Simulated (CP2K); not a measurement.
# Core excitations of trifluoromethylacetaldehyde

Where do the core excitations of trifluoromethylacetaldehyde lie (C K edge), and which settings decide that?

Program: CP2K 2026.2. Level of theory: linear-response TDDFT with core-valence separation, all-electron GAPW. Results are calculated unless marked as measured.

## Step 1: Set-up

Bond lengths: O1–C2 1.228 Å, C2–C3 1.493 Å, C3–C4 1.498 Å, C4–F5 1.351 Å, C4–F6 1.351 Å, C4–F7 1.348 Å, C2–H8 1.104 Å, C3–H9 1.094 Å, C3–H10 1.094 Å. Angles: O1–C2–C3 122.7°, O1–C2–H8 120.4°, C3–C2–H8 116.7°, C2–C3–C4 107.7°, C2–C3–H9 109.7°, C2–C3–H10 108.6°, C4–C3–H9 111.0°, C4–C3–H10 110.8°, H9–C3–H10 109.1°, C3–C4–F5 110.6°, C3–C4–F6 111.1°, C3–C4–F7 112.0°, F5–C4–F6 107.4°, F5–C4–F7 107.7°.

## Step 2: Relaxing the start structure

The start structure is a rough guess, built from the bonding pattern.

run.inp

```
&GLOBAL
  PROJECT mol
  RUN_TYPE GEO_OPT
  PRINT_LEVEL LOW
  PREFERRED_DIAG_LIBRARY SCALAPACK
&END GLOBAL
&MOTION
  &GEO_OPT
    OPTIMIZER BFGS
    MAX_ITER 60
    MAX_FORCE 6.0E-4
    MAX_DR 6.0E-3
    RMS_DR 3.0E-3
  &END GEO_OPT
&END MOTION
&FORCE_EVAL
  &DFT
    BASIS_SET_FILE_NAME BASIS_MOLOPT_UZH
    POTENTIAL_FILE_NAME POTENTIAL_UZH
    CHARGE 0
    &MGRID
      CUTOFF 320
      REL_CUTOFF 40
    &END MGRID
    &SCF
      EPS_SCF 1.0E-6
      MAX_SCF 60
    &END SCF
    &XC
      &XC_FUNCTIONAL PBE
      &END XC_FUNCTIONAL
    &END XC
  &END DFT
  &SUBSYS
    &CELL
      ABC 12 12 12
      PERIODIC XYZ
    &END CELL
    &TOPOLOGY
      &CENTER_COORDINATES
      &END CENTER_COORDINATES
    &END TOPOLOGY
    &COORD
      O     2.367000    0.143500   -0.542700
      C     1.326200    0.316400    0.085400
      C     0.172300   -0.627600    0.009600
      C    -1.079000    0.189800   -0.083300
      F    -2.164500   -0.611300   -0.158900
      F    -1.230800    0.973600    1.006900
      F    -1.081100    0.986200   -1.171000
      H     1.240100    1.148400    0.806100
      H     0.283100   -1.274900   -0.865000
      H     0.166700   -1.244000    0.912900
    &END COORD
    &KIND O
      BASIS_SET TZV2P-MOLOPT-PBE-GTH-q6
      POTENTIAL GTH-PBE-q6
    &END KIND
    &KIND C
      BASIS_SET TZV2P-MOLOPT-PBE-GTH-q4
      POTENTIAL GTH-PBE-q4
    &END KIND
    &KIND F
      BASIS_SET TZV2P-MOLOPT-PBE-GTH-q7
      POTENTIAL GTH-PBE-q7
    &END KIND
    &KIND H
      BASIS_SET TZV2P-MOLOPT-PBE-GTH-q1
      POTENTIAL GTH-PBE-q1
    &END KIND
  &END SUBSYS
&END FORCE_EVAL
```

Launch:

```sh
> OMP_NUM_THREADS=2 cp2k.psmp -i run.inp -o run.out
```

Numbers of over 12 decimals in the logs are rounded to 6 here.

The log of the run:

```text
 [... set-up and first SCF ...]
    15 DIIS/Diag.  0.45E-06    1.2     0.00000044      -107.5968324149 -3.78E-12
  *** SCF run converged in    15 steps ***
  Electronic density on regular grids:        -42.0000004831       -0.0000004831
  Core density on regular grids:               41.9999999984       -0.0000000016
  Total charge density on r-space grids:       -0.0000004847
  Total charge density g-space grids:          -0.0000004847
  Overlap energy of the core charge distribution:               1.13459e-06
[...]
Total charge density on r-space grids:        0.0000044624
  Total charge density g-space grids:           0.0000044624
  Overlap energy of the core charge distribution:               1.10916e-06
  Self energy of the core charge distribution:               -278.815565
  Core Hamiltonian energy:                                     80.027778
  Hartree energy:                                             114.907506
  Exchange-correlation energy:                                -23.721477
  Total energy:                                              -107.601756
 ENERGY| Total FORCE_EVAL ( QS ) energy [hartree]           -107.601756
```

It took 5.8 min on 2 threads of Arm Neoverse V1, shared host; peak memory 1 GiB; 9.9 min of CPU time.

The optimisation converged. Bond lengths (Å): O1–C2 1.214, C2–C3 1.516, C3–C4 1.511, C4–F5 1.367, C4–F6 1.376, C4–F7 1.374, C–H 1.096 to 1.115.

## Step 3: C K edge, PBEh(45%), aug-cc-pVDZ

One atom of each bonding pattern is excited: C2 (bonded to C, O and H), C3 (bonded to 2 C and 2 H) and C4 (bonded to C and 3 F).

run.inp

```
&GLOBAL
  PROJECT mol
  RUN_TYPE ENERGY
  PRINT_LEVEL LOW
  PREFERRED_DIAG_LIBRARY SCALAPACK
&END GLOBAL
&FORCE_EVAL
  &DFT
    BASIS_SET_FILE_NAME EMSL_BASIS_SETS
    POTENTIAL_FILE_NAME POTENTIAL
    AUTO_BASIS RI_XAS MEDIUM
    CHARGE 0
    &MGRID
      CUTOFF 300
      REL_CUTOFF 50
      NGRIDS 5
    &END MGRID
    &QS
      METHOD GAPW
    &END QS
    &POISSON
      PERIODIC NONE
      PSOLVER WAVELET
    &END POISSON
    &SCF
      SCF_GUESS ATOMIC
      EPS_SCF 1.0E-07
      MAX_SCF 60
    &END SCF
    &XC
      &XC_FUNCTIONAL
        &HYB_GGA_XC_PBEH
          _BETA 0.45
        &END HYB_GGA_XC_PBEH
      &END XC_FUNCTIONAL
      &HF
        FRACTION 0.45
        &MEMORY
          MAX_MEMORY 4800
        &END MEMORY
      &END HF
    &END XC
    &XAS_TDP
      &DONOR_STATES
        DEFINE_EXCITED BY_INDEX
        ATOM_LIST 2 3 4
        STATE_TYPES 1s 1s 1s
        N_SEARCH 7
        LOCALIZE
      &END DONOR_STATES
      TAMM_DANCOFF T
      N_EXCITED 30
      GRID C 150 200
      &KERNEL
        RI_REGION 3
        &XC_FUNCTIONAL
          &HYB_GGA_XC_PBEH
            _BETA 0.45
          &END HYB_GGA_XC_PBEH
        &END XC_FUNCTIONAL
        &EXACT_EXCHANGE
          FRACTION 0.45
        &END EXACT_EXCHANGE
      &END KERNEL
    &END XAS_TDP
    &LOCALIZE
    &END LOCALIZE
  &END DFT
  &SUBSYS
    &CELL
      ABC 13 13 13
      PERIODIC NONE
    &END CELL
    &TOPOLOGY
      &CENTER_COORDINATES
      &END CENTER_COORDINATES
    &END TOPOLOGY
    &COORD
      O     2.392965    0.171363   -0.576719
      C     1.390436    0.335131    0.088929
      C     0.195617   -0.593815   -0.002792
      C    -1.112455    0.158010   -0.076952
      F    -2.164025   -0.714642   -0.126703
      F    -1.278163    0.967482    1.023282
      F    -1.187157    0.965942   -1.185451
      H     1.308125    1.173446    0.819462
      H     0.296983   -1.252605   -0.872457
      H     0.157676   -1.210311    0.909401
    &END COORD
    &KIND O
      BASIS_SET aug-cc-pVDZ
      POTENTIAL ALL
    &END KIND
    &KIND C
      BASIS_SET aug-cc-pVDZ
      POTENTIAL ALL
    &END KIND
    &KIND F
      BASIS_SET aug-cc-pVDZ
      POTENTIAL ALL
    &END KIND
    &KIND H
      BASIS_SET aug-cc-pVDZ
      POTENTIAL ALL
    &END KIND
  &END SUBSYS
&END FORCE_EVAL
```

The log of the run:

```text
[banner, memory and clock lines left out]
 [... set-up lines ...]
 [... banner ...]
 TOTAL NUMBERS AND MAXIMUM NUMBERS
  Total number of            - Atomic kinds:                                   4
                             - Atoms:                                         10
                             - Shell sets:                                    71
                             - Shells:                                        78
                             - Primitive Cartesian functions:                140
                             - Cartesian basis functions:                    202
                             - Spherical basis functions:                    188
  Maximum angular momentum of the orbital basis functions:                     2
 SCF PARAMETERS         Density guess:                                    ATOMIC
                        max_scf:                                              60
                        max_scf_history:                                       0
                        max_diis:                                              4
                        eps_scf:                                        1.00E-07
                        eps_scf_history:                                0.00E+00
                        eps_diis:                                       1.00E-01
                        eps_eigval:                                     1.00E-05
                        level_shift [a.u.]:                             0.000000
                        Mixing method:                           DIRECT_P_MIXING
                        No outer SCF
 Extrapolation method: initial_guess
 Number of electrons:                                                         56
 Number of occupied orbitals:                                                 28
 Number of molecular orbitals:                                                28
 Number of orbital functions:                                                188
 Number of independent orbital functions:                                    188
 SCF WAVEFUNCTION OPTIMIZATION
  Step     Update method      Time    Convergence         Total energy    Change
     1 P_Mix/Diag. 0.40E+00   16.3     0.47200181      -491.7921152266 -4.92E+02
     2 P_Mix/Diag. 0.40E+00    3.1     0.22941084      -491.0724050748  7.20E-01
     3 P_Mix/Diag. 0.40E+00    3.1     0.14941138      -490.7549720912  3.17E-01
     4 P_Mix/Diag. 0.40E+00    3.1     0.09919815      -490.6086833411  1.46E-01
     5 DIIS/Diag.  0.70E-02    3.1     0.06960340      -490.5373752722  7.13E-02
     6 DIIS/Diag.  0.96E-02    3.1     0.02064777      -490.4547577758  8.26E-02
     7 DIIS/Diag.  0.26E-01    3.1     0.03137755      -490.4533245227  1.43E-03
     8 DIIS/Diag.  0.11E-02    3.1     0.00189851      -490.4549977929 -1.67E-03
     9 DIIS/Diag.  0.40E-03    3.1     0.00049645      -490.4550014173 -3.62E-06
    10 DIIS/Diag.  0.14E-03    3.2     0.00006896      -490.4550019967 -5.79E-07
    11 DIIS/Diag.  0.66E-04    3.0     0.00003408      -490.4550020097 -1.31E-08
    12 DIIS/Diag.  0.47E-04    3.1     0.00001250      -490.4550020125 -2.82E-09
    13 DIIS/Diag.  0.59E-05    3.2     0.00000719      -490.4550020135 -1.00E-09
    14 DIIS/Diag.  0.17E-05    3.1     0.00000094      -490.4550020137 -1.19E-10
    15 DIIS/Diag.  0.20E-05    3.1     0.00000057      -490.4550020137 -1.19E-12
    16 DIIS/Diag.  0.47E-06    3.1     0.00000039      -490.4550020137 -4.21E-12
    17 DIIS/Diag.  0.48E-06    3.1     0.00000024      -490.4550020137 -5.12E-13
    18 DIIS/Diag.  0.14E-06    3.1     0.00000008      -490.4550020137 -1.71E-13
  *** SCF run converged in    18 steps ***
  Electronic density on regular grids:        -39.3561944606       16.6438055394
  Core density on regular grids:               56.0000000000        0.0000000000
  Hard and soft densities (Lebedev):         -207.8757228900     -191.2319206397
  Total Rho_soft + Rho1_hard - Rho1_soft      -55.9999967109
  Total charge density (r-space):               0.0000032891
  Total Rho_soft + Rho0_soft (g-space):         0.0000029505
  Overlap energy of the core charge distribution:               3.74461e-06
  Self energy of the core charge distribution:               -478.169951
  Core Hamiltonian energy:                                    -41.515266
  Hartree energy:                                             118.068479
  Exchange-correlation energy:                                -12.045432
  Hartree-Fock Exchange energy:                               -24.722252
  GAPW| Exc from hard and soft atomic rho1:                   -20.053519
  GAPW| local Eh = 1 center integrals:                        -32.017065
  Total energy:                                              -490.455002
  !===========================================================================!
  !                              XAS TDP                                      !
  !    Starting TDDFPT driven X-rays absorption spectroscopy calculations     !
  !===========================================================================!
  # Create and initialize the XAS_TDP environment
 LOCALIZE| The spread relative to a set of orbitals is computed
 LOCALIZE| Orbitals to be localized: Those with index between          1 and        7
 LOCALIZE| Spread defined by the Berry phase operator
 LOCALIZE| Optimal unitary transformation generated by Jacobi algorithm
  XAS_TDP| Reference calculation: Restricted Closed-Shell Kohn-Sham
  XAS_TDP| Tamm-Dancoff Approximation (TDA): On
  XAS_TDP| Transition Dipole Representation: VELOCITY
  XAS_TDP| EPS_PGF_XAS: 1.0E-05 (= EPS_PGF_ORB)
  XAS_TDP| EPS_FILTER: 1.0E-10
  XAS_TDP| Radial Grid(s) Info: Kind,  na,  nr
                                   C, 150, 200
  XAS_TDP| RI Region's Radius:  3.00 Ang
  XAS_TDP| XC Kernel Functional(s) used for the kernel:
 [... set-up lines ...]
  XAS_TDP| Exact Exchange Kernel: Yes
  EXACT_EXCHANGE| Scale: 0.450
  EXACT_EXCHANGE| Potential : Coulomb
  EXACT_EXCHANGE| EPS_SCREENING: 1.0E-08
  XAS_TDP| Overlap matrix occupation:  1.00
  # Localizing core orbitals for better identification
    Spread Functional     sum_in -w_i ln(|z_in|^2)    sum_in w_i(1-|z_in|^2)
                          sum_in w_i(1-|z_in|^2)/n
    Initial Spread (Berry) :                 0.4824399977        0.4820272135
                                             0.0688610305
    Localization by iterative Jacobi rotation
    Localization  for spin   1 converged in      2 iterations
    Spread Functional     sum_in -w_i ln(|z_in|^2)    sum_in w_i(1-|z_in|^2)
                          sum_in w_i(1-|z_in|^2)/n
    Total Spread (Berry) :                   0.4739535439        0.4735490599
                                             0.0676498657
  # Diagonalize localized MOs wrt the KS matrix in the subspace of each excited
    atom for better donor state identification.
  # Assign the relevant subset of the    7  lowest energy MOs to excited atoms
                    Associated    Associated        Distance to   MO spread (Ang^2)
  Spin  MO index    atom index     atom kind    MO center (Ang)   -w_i ln(|z_ij|^2)
     1         5             4             C          1.556E-04           2.750E-02
     1         6             2             C          9.686E-05           2.755E-02
     1         7             3             C          3.338E-05           2.757E-02
  # Integrating the xc kernel on the atomic grids ...
      Excited atom, natoms in RI_REGION:
                 2                    9
                 3                   10
                 4                    9
  # Computing the RI 3-center Coulomb integrals ...
  # Computing the RI 3-center Exchange integrals for batch    1(/   2) of 2 atoms of kind: C
  # Start of calculations for donor state of type 1s for atom   3 of kind C
    The following localized MO(s) have been associated with the donor state(s)
    based on the overlap with the components of a minimal STO basis:
                                             Spin   MO index     overlap(sum)
                                                1          7          0.99014
    The next best overlap for spin 1 is 0.00000 for MO with index    1
    Mulliken population analysis retricted to the associated MO(s) yields:
                                                  Spin  MO index     charge
                                                     1         7      0.990
    Calculations done:
    First singlet XAS excitation energy (eV):                283.226193
  # Start of calculations for donor state of type 1s for atom   4 of kind C
    The following localized MO(s) have been associated with the donor state(s)
    based on the overlap with the components of a minimal STO basis:
                                             Spin   MO index     overlap(sum)
                                                1          5          0.99540
    The next best overlap for spin 1 is 0.00000 for MO with index    1
    Mulliken population analysis retricted to the associated MO(s) yields:
                                                  Spin  MO index     charge
                                                     1         5      0.996
    Calculations done:
    First singlet XAS excitation energy (eV):                289.857855
  # Computing the RI 3-center Exchange integrals for batch    2(/   2) of 1 atoms of kind: C
  # Start of calculations for donor state of type 1s for atom   2 of kind C
    The following localized MO(s) have been associated with the donor state(s)
    based on the overlap with the components of a minimal STO basis:
                                             Spin   MO index     overlap(sum)
                                                1          6          0.99514
    The next best overlap for spin 1 is 0.00000 for MO with index    1
    Mulliken population analysis retricted to the associated MO(s) yields:
                                                  Spin  MO index     charge
                                                     1         6      0.995
    Calculations done:
    First singlet XAS excitation energy (eV):                281.638760
  !===========================================================================!
  !     End of TDDFPT driven X-rays absorption spectroscopy calculations      !
  !===========================================================================!
 ENERGY| Total FORCE_EVAL ( QS ) energy [hartree]           -490.455002
```

The job ended after 87 s (2 threads; peak memory 1.9 GiB; 2.5 min of CPU time).

188 basis functions. The leading line of an atom is its first one with 35 % of the strongest within 2.5 eV of its lowest line over the strength cut. The first lines with a strength over 0.0015, states within 0.01 eV together:

| atom | energy (eV) | states | strength, one atom |
| --- | --- | --- | --- |
| C2 (bonded to C, O and H) | 281.64 | 1 | 0.0685 |
|  | 287.20 | 1 | 0.0147 |
|  | 287.87 | 1 | 0.0025 |
|  | 288.59 | 1 | 0.0041 |
|  | 288.95 | 1 | 0.0121 |
|  | 289.29 | 1 | 0.0113 |
|  | 289.54 | 1 | 0.0017 |
| C3 (bonded to 2 C and 2 H) | 285.00 | 1 | 0.0176 |
|  | 285.49 | 1 | 0.0258 |
|  | 286.15 | 1 | 0.0120 |
|  | 286.62 | 1 | 0.0025 |
|  | 286.82 | 1 | 0.0065 |
|  | 287.03 | 1 | 0.0027 |
|  | 287.38 | 1 | 0.0075 |
| C4 (bonded to C and 3 F) | 289.86 | 1 | 0.0614 |
|  | 290.08 | 1 | 0.0878 |
|  | 290.67 | 1 | 0.0440 |
|  | 291.70 | 1 | 0.0238 |
|  | 292.44 | 1 | 0.0217 |
|  | 293.07 | 1 | 0.0053 |
|  | 293.50 | 1 | 0.0081 |

On this uncorrected scale the thresholds (GW2X ionisation energy less its shift, from the run below) lie at C2 289.4, C3 287.5 and C4 293.7 eV; lines above them are discretised continuum.

Broadened with Gaussians of full width 0.5 eV, alike atoms added (oscillator strength per eV; rows of zeros left out):

| E (eV) | sum | C2 | C3 | C4 |
| --- | --- | --- | --- | --- |
| 281.00 | 0.001 | 0.001 | 0.000 | 0.000 |
| 281.25 | 0.024 | 0.024 | 0.000 | 0.000 |
| 281.50 | 0.104 | 0.104 | 0.000 | 0.000 |
| 281.75 | 0.112 | 0.112 | 0.000 | 0.000 |
| 282.00 | 0.031 | 0.031 | 0.000 | 0.000 |
| 282.25 | 0.002 | 0.002 | 0.000 | 0.000 |
| 283.25 | 0.001 | 0.000 | 0.001 | 0.000 |
| 284.50 | 0.002 | 0.000 | 0.002 | 0.000 |
| 284.75 | 0.017 | 0.000 | 0.017 | 0.000 |
| 285.00 | 0.036 | 0.000 | 0.036 | 0.000 |
| 285.25 | 0.041 | 0.000 | 0.041 | 0.000 |
| 285.50 | 0.051 | 0.000 | 0.051 | 0.000 |
| 285.75 | 0.028 | 0.000 | 0.028 | 0.000 |
| 286.00 | 0.021 | 0.000 | 0.021 | 0.000 |
| 286.25 | 0.022 | 0.000 | 0.022 | 0.000 |
| 286.50 | 0.014 | 0.000 | 0.014 | 0.000 |
| 286.75 | 0.021 | 0.003 | 0.018 | 0.000 |
| 287.00 | 0.035 | 0.018 | 0.017 | 0.000 |
| 287.25 | 0.043 | 0.027 | 0.017 | 0.000 |
| 287.50 | 0.025 | 0.011 | 0.014 | 0.000 |
| 287.75 | 0.017 | 0.005 | 0.012 | 0.000 |
| 288.00 | 0.031 | 0.004 | 0.027 | 0.000 |
| 288.25 | 0.040 | 0.004 | 0.036 | 0.000 |
| 288.50 | 0.046 | 0.011 | 0.035 | 0.000 |
| 288.75 | 0.053 | 0.022 | 0.031 | 0.000 |
| 289.00 | 0.059 | 0.032 | 0.027 | 0.000 |
| 289.25 | 0.050 | 0.031 | 0.017 | 0.002 |
| 289.50 | 0.067 | 0.020 | 0.015 | 0.032 |
| 289.75 | 0.194 | 0.018 | 0.026 | 0.151 |
| 290.00 | 0.293 | 0.021 | 0.027 | 0.246 |
| 290.25 | 0.190 | 0.022 | 0.015 | 0.153 |
| 290.50 | 0.117 | 0.022 | 0.010 | 0.085 |
| 290.75 | 0.097 | 0.013 | 0.006 | 0.078 |
| 291.00 | 0.037 | 0.009 | 0.003 | 0.025 |
| 291.25 | 0.015 | 0.005 | 0.002 | 0.007 |
| 291.50 | 0.038 | 0.006 | 0.002 | 0.029 |
| 291.75 | 0.058 | 0.008 | 0.007 | 0.043 |
| 292.00 | 0.041 | 0.009 | 0.011 | 0.021 |
| 292.25 | 0.061 | 0.013 | 0.018 | 0.029 |
| 292.50 | 0.083 | 0.017 | 0.025 | 0.040 |
| 292.75 | 0.059 | 0.012 | 0.029 | 0.019 |
| 293.00 | 0.056 | 0.019 | 0.025 | 0.012 |

(Continued in part 2 of 3.)

[Banner, clock and machine lines of the logs are left out without a mark of their own.]

[Logs are printed without paths, hosts, clocks, repeated set-up lines and the standing remarks that a program may print on its own settings, such as how far it seeks lower states.]

[Hosts, paths, dates, database ids (printed as entryN), source tags and the programs' standing remarks are cut or masked in the printed files.]
